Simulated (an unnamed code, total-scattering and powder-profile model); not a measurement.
## What does this PDF say?

The sample is crystalline Be3CoN. G(r) = 4πr[ρ(r) − ρ₀] is calculated in real space: each pair gives a Gaussian of variance (Ui + Uj)(1 − δ₂/r² + Qbroad²r²) and weight bi bj/⟨b⟩², damped by exp(−(Qdamp r)²/2) and cut at Qmax. Settings: X-ray weights (bi = Z), Uiso Co 0.0118, N 0.0187, Be 0.0193 Å², Qmax 22 Å⁻¹, Qdamp 0.045 Å⁻¹, Qbroad 0.01 Å⁻¹, δ₂ 1 Å², r up to 15.0 Å.

```text
 1.00  -1.53   1.20  -1.83   1.40  -1.99   1.60  -1.59
 1.80  -1.72   2.00  -2.60   2.20  -0.94   2.40   3.17
 2.60   0.70   2.80  -0.62   3.00   1.32   3.20  -0.11
 3.40   3.61   3.60   0.62   3.80  -3.10   4.00  -1.47
 4.20   1.45   4.40  -1.97   4.60  -3.75   4.80   3.76
 5.00   2.60   5.20  -2.73   5.40  -0.27   5.60   2.82
 5.80   3.32   6.00   0.68   6.20  -2.31   6.40   0.48
 6.60  -2.16   6.80  -4.59   7.00  -3.97   7.20  -2.03
 7.40   2.37   7.60   8.12   7.80   5.31   8.00  -3.82
 8.20  -4.26   8.40   2.75   8.60   3.21   8.80   3.63
 9.00  -0.00   9.20  -5.44   9.40  -4.83   9.60  -4.71
 9.80  -3.70  10.00  -0.07  10.20   8.07  10.40   7.33
10.60  -0.37  10.80  -0.02  11.00   0.24  11.20  -0.59
11.40   1.72  11.60  -3.03  11.80  -7.23  12.00  -5.05
12.20   2.06  12.40   5.74  12.60   2.27  12.80   4.83
13.00   3.72  13.20  -1.47  13.40  -3.96  13.60  -5.57
13.80  -5.66  14.00   0.33  14.20   5.95  14.40  -0.47
14.60   0.53  14.80   3.96  15.00   2.66
```
(pairs of r in Å and G in Å⁻²)

Q: Which pairs make the first peaks, at what distances and how many?

| maximum (Å) | G (Å⁻²) | heaviest pairs near it |
| --- | --- | --- |
| 2.44 | 3.3 | Co–Be 2.439 Å, 12 per Co on average |
| 2.99 | 1.3 | Co–N 2.987 Å, 8 per Co on average |
| 3.44 | 3.9 | Co–Co 3.449 Å, 6 per Co on average |
| 4.21 | 1.5 | Co–Be 4.224 Å, 24 per Co on average |

Weights bi bj/⟨b⟩² an atom pair: Co–Co 8.61, Co–N 2.23, Co–Be 1.28, N–N 0.58, N–Be 0.33, Be–Be 0.19.

Further pairs under 3.3 Å, not among the heaviest above: N–Be 1.725 Å, 6 per N; Be–Be 2.439 Å, 8 per Be.

Below the shortest distance G follows −4πρ₀r with ρ₀ = 0.1219 Å⁻³, a slope of -1.531 Å⁻³. The cut at Qmax adds ripples of period 2π/Qmax = 0.29 Å.

The structure:

Space group Pm-3m (no. 221), a = 3.4490 Å.

| site | atom | x | y | z |
| --- | --- | --- | --- | --- |
| 1b | Co | 1/2 | 1/2 | 1/2 |
| 1a | N | 0 | 0 | 0 |
| 3d | Be | 0 | 0 | 1/2 |

A made-up structure: cell and coordinates come from a PBE relaxation of a made-up starting structure.

Measured cost: 5.1 s on 4 threads of Intel Xeon Platinum 8488C (Sapphire Rapids), shared host (unnamed code, cell relaxation, PBE, spin-polarised, Be3CoN, 5 atoms, k-mesh 7×7×7, cutoff 420 eV).

[Logs are printed without paths, hosts, clocks, repeated set-up lines and the standing remarks that a program may print on its own settings, such as how far it seeks lower states.]

[A formula made up here can match a known compound.]
